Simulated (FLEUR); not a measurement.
# 1 ML Mn on Pd(111), fcc site, 3 substrate layers: which magnetic order is lowest, part 2 of 2

Aim: find out whether 1 ML Mn on Pd(111), fcc site, 3 substrate layers carries moments, and which collinear order costs least.

FLEUR MaX-R8.1; PBE; all-electron FLAPW film, Dirac cores, scalar-relativistic bands.

So far, largest spin moment in the muffin-tin sphere (μB): step 2 (start 1: ferro +) 3.79; step 3 (run 2 (antiferro q=(0,1/2,0) +-)) 3.76.

## Step 7: Spin–orbit coupling, moments along z

Spin–orbit coupling ties the spins to the lattice and lets orbital moments form.

A new self-consistent run of the start antiferro q=(0,1/2,0) +-, with the moments along z. The k list default-1 (kpts.xml, not shown) is a Γ-centred 12×6×1 mesh.

Input file inp.xml:

```
<?xml version="1.0" encoding="UTF-8" standalone="no"?>
<fleurInput fleurInputVersion="0.39">
   <comment>
      MnPd3
   </comment>
   <calculationSetup>
      <cutoffs Kmax="3.6" Gmax="10.8" GmaxXC="10.8" numbands="286"/>
      <scfLoop itmax="120" minDistance="0.00002" maxIterBroyd="15" imix="Anderson" alpha="0.03" precondParam="0.0" spinf="2.0" sdNocoIR="T"/>
      <coreElectrons ctail="T" frcor="F" kcrel="0" coretail_lmax="0"/>
      <xcFunctional name="pbe" relativisticCorrections="F"/>
      <magnetism jspins="2"/>
      <soc l_soc="T" theta="0.0" phi="0.0" spav="F"/>
      <expertModes spex="0" secvar="F"/>
      <geometryOptimization l_f="F" forcealpha="1.0" forcemix="BFGS" epsdisp="0.00001" epsforce="0.00001"/>
      <ldaU l_linMix="F" mixParam="0.05" spinf="1.0"/>
   </calculationSetup>
   <cell>
      <bzIntegration valenceElectrons="126.0" mode="hist" fermiSmearingEnergy="0.00183747">
         <kPointListSelection listName="default-1"/>
         <xi:include xmlns:xi="http://www.w3.org/2001/XInclude" href="kpts.xml"> </xi:include>
      </bzIntegration>
      <xi:include xmlns:xi="http://www.w3.org/2001/XInclude" href="sym.xml"> </xi:include>
      <filmLattice scale="1.0" dVac="18.05" dTilda="20.55">
         <bravaisMatrixFilm>
            <row-1>    5.2019757148367676    -0.0000006099657985</row-1>
            <row-2>   -5.2019746583475834     9.0100862706821250</row-2>
         </bravaisMatrixFilm>
         <vacuumEnergyParameters vacuum="1" spinUp="-.25" spinDown="-.25"/>
         <vacuumEnergyParameters vacuum="2" spinUp="-.25" spinDown="-.25"/>
      </filmLattice>
   </cell>
   <atomSpecies>
      <species name="Palladium (Pd)" element="Pd" atomicNumber="46">
         <mtSphere radius="2.38" gridPoints="787" logIncrement="0.016"/>
         <atomicCutoffs lmax="8" lnonsphr="6"/>
         <electronConfig flipSpins="F">
            <coreConfig>(1s1/2) (2s1/2) (2p1/2) (2p3/2) (3s1/2) (3p1/2) (3p3/2) (4s1/2) (3d3/2) (3d5/2)</coreConfig>
            <valenceConfig>(4p1/2) (4p3/2) (5s1/2) (4d3/2) (4d5/2)</valenceConfig>
            <stateOccupation state="(5s1/2)" spinUp="0.500000" spinDown="0.500000"/>
            <stateOccupation state="(4d3/2)" spinUp="1.800000" spinDown="1.800000"/>
            <stateOccupation state="(4d5/2)" spinUp="2.700000" spinDown="2.700000"/>
         </electronConfig>
         <energyParameters s="5" p="5" d="4" f="4"/>
         <lo type="SCLO" l="1" n="4" eDeriv="0"/>
      </species>
      <species name="Manganese 3.500" element="Mn" atomicNumber="25">
         <mtSphere radius="2.38" gridPoints="787" logIncrement="0.015"/>
         <atomicCutoffs lmax="8" lnonsphr="6"/>
         <electronConfig flipSpins="F">
            <coreConfig>(1s1/2) (2s1/2) (2p1/2) (2p3/2)</coreConfig>
            <valenceConfig>(3s1/2) (3p1/2) (3p3/2) (4s1/2) (3d3/2) (3d5/2)</valenceConfig>
            <stateOccupation state="(3d3/2)" spinUp="1.25" spinDown="0.75"/>
            <stateOccupation state="(3d5/2)" spinUp="3.0" spinDown="0.0"/>
         </electronConfig>
         <energyParameters s="4" p="4" d="3" f="4"/>
         <lo type="SCLO" l="0" n="3" eDeriv="0"/>
         <lo type="SCLO" l="1" n="3" eDeriv="0"/>
      </species>
      <species name="Manganese -3.500" element="Mn" atomicNumber="25">
         <mtSphere radius="2.38" gridPoints="787" logIncrement="0.015"/>
         <atomicCutoffs lmax="8" lnonsphr="6"/>
         <electronConfig flipSpins="F">
            <coreConfig>(1s1/2) (2s1/2) (2p1/2) (2p3/2)</coreConfig>
            <valenceConfig>(3s1/2) (3p1/2) (3p3/2) (4s1/2) (3d3/2) (3d5/2)</valenceConfig>
            <stateOccupation state="(3d3/2)" spinUp="0.75" spinDown="1.25"/>
            <stateOccupation state="(3d5/2)" spinUp="0.0" spinDown="3.0"/>
         </electronConfig>
         <energyParameters s="4" p="4" d="3" f="4"/>
         <lo type="SCLO" l="0" n="3" eDeriv="0"/>
         <lo type="SCLO" l="1" n="3" eDeriv="0"/>
      </species>
   </atomSpecies>
   <atomGroups>
      <atomGroup species="Palladium (Pd)">
         <filmPos label="                   1">.0000000000 .0000000000 -6.2467381531</filmPos>
         <force calculate="T" relaxXYZ="TTT"/>
      </atomGroup>
      <atomGroup species="Palladium (Pd)">
         <filmPos label="                   2">.0000000000 1.000/2.000 -6.2467381531</filmPos>
         <force calculate="T" relaxXYZ="TTT"/>
      </atomGroup>
      <atomGroup species="Palladium (Pd)">
         <filmPos label="                   3">-1.000/3.000 1.000/6.000 -1.9993223353</filmPos>
         <force calculate="T" relaxXYZ="TTT"/>
      </atomGroup>
      <atomGroup species="Palladium (Pd)">
         <filmPos label="                   4">-1.000/3.000 -1.000/3.000 -1.9993223353</filmPos>
         <force calculate="T" relaxXYZ="TTT"/>
      </atomGroup>
      <atomGroup species="Palladium (Pd)">
         <filmPos label="                   5">1.000/3.000 1.000/3.000 2.2480545329</filmPos>
         <force calculate="T" relaxXYZ="TTT"/>
      </atomGroup>
      <atomGroup species="Palladium (Pd)">
         <filmPos label="                   6">1.000/3.000 -1.000/6.000 2.2480545329</filmPos>
         <force calculate="T" relaxXYZ="TTT"/>
      </atomGroup>
      <atomGroup species="Manganese 3.500">
         <filmPos label="                   7">.0000000000 .0000000000 6.2467381531</filmPos>
         <force calculate="T" relaxXYZ="TTT"/>
      </atomGroup>
      <atomGroup species="Manganese -3.500">
         <filmPos label="                   8">.0000000000 1.000/2.000 6.2467381531</filmPos>
         <force calculate="T" relaxXYZ="TTT"/>
      </atomGroup>
   </atomGroups>
   <output dos="F" band="F" slice="F">
      <bandDOS minEnergy="-.5*Htr" maxEnergy="0.5*Htr" sigma="0.015" storeEVData="T"/>
      <plotting iplot="0" polar="F">
         <plot TwoD="T" vec1="  1.0  0.0  0.0" vec2="  0.0  1.0  0.0" vec3="  0.0  0.0  1.0" zero="  0.0  0.0 -0.5" file="plot"/>
      </plotting>
      <moessbauerParams electricFieldGradient="F" isomerShift="F" coreHyperfine="F" valenceHyperfine="F"/>
   </output>
</fleurInput>
```

Input file crystal.txt:

```
MnPd3
&input film=T cartesian=F /
2.75276700000  -0.00000032278  0.00000000000
-2.75276644093  4.76793232278  0.00000000000
0.00000000000  0.00000000000  1.00000000000
1.8897261246
1.0 1.0 1.0

8
46 0.00000000000  0.00000000000  -6.24673815310
46 0.00000000000  0.50000000000  -6.24673815310
46 0.66666650000  0.16666650000  -1.99932233531
46 0.66666650000  0.66666650000  -1.99932233531
46 0.33333350000  0.33333350000  2.24805453288
46 0.33333350000  0.83333350000  2.24805453288
25 0.00000000000  0.00000000000  6.24673815310 : 3.500
25 0.00000000000  0.50000000000  6.24673815310 : -3.500

&soc 0.0000000 0.0000000 /
&kpt div1=12 div2=6 div3=1 gamma=T /
```

Started as:

```
OMP_NUM_THREADS=1 inpgen -f crystal.txt > inpgen.log  # inp.xml is then edited as shown
OMP_NUM_THREADS=1 mpirun -n 4 fleur_MPI > fleur.log
```

Run time: 88 min. Hardware: 4 MPI ranks of Arm Neoverse V1, shared host; peak memory 2.6 GiB.

Spin moment in the muffin-tin sphere by atom:

```csv
atom,spin moment in the muffin-tin sphere (μB)
Pd1,0.00
Pd2,0.00
Pd3,0.06
Pd4,-0.06
Pd5,-0.05
Pd6,0.05
Mn7,3.75
Mn8,-3.75
```

This step gave:

* free energy: -887078.6120 eV
* program's band gap on this mesh (in a metal only a level spacing): 0.002577 eV
* magnetization: 0 μB
* final state: antiferromagnetic
* orbital moment along the spin: 0.01261 μB

Orbital moment in the sphere, along the spin axis by atom:

```csv
atom,"orbital moment in the sphere, along the spin axis (μB)"
Pd1,0.0015
Pd2,-0.0015
Pd3,0.0060
Pd4,-0.0060
Pd5,0.0008
Pd6,-0.0008
Mn7,0.0126
Mn8,-0.0126
```

## Step 8: Summary of results

```
lowest state found                                                          : antiferromagnetic (typed antiferro q=(0,1/2,0) +-)
largest site spin moment                                                    : 3.76 μB
next finished state                                                         : ferromagnetic, with opposed induced moments, 254 meV a seeded atom higher
energy gained by spin polarisation                                          : 1174 meV a seeded atom
orbital moment on the atom of largest spin, along its spin (spin–orbit run) : 0.0126 μB
```

In words: The lowest state found is antiferromagnetic, reached from the start antiferro q=(0,1/2,0) +-, with moments up to 3.76 μB. The next finished state costs 254 meV a seeded atom. Forming the largest moments gains far more than ordering them, so they should outlast the ordering temperature. On the atom of largest spin the orbital moment is almost quenched. This is the lowest of 3 finished starts, no proof of the ground state. A substrate of 3 unrelaxed layers is a model; thickness and relaxation can move these numbers.

[Logs and program files are shortened in this print: banners, set-up blocks, solver, clock and traceback lines can be left out without a mark of their own.]

[Logs are printed without paths, hosts, clocks, repeated set-up lines and the standing remarks that a program may print on its own settings, such as how far it seeks lower states.]

[Hosts, paths, dates, database ids (printed as entryN), source tags and the programs' standing remarks are cut or masked in the printed files.]

[Where a cell is said to come from a database of computed structures, the database is the Materials Project.]
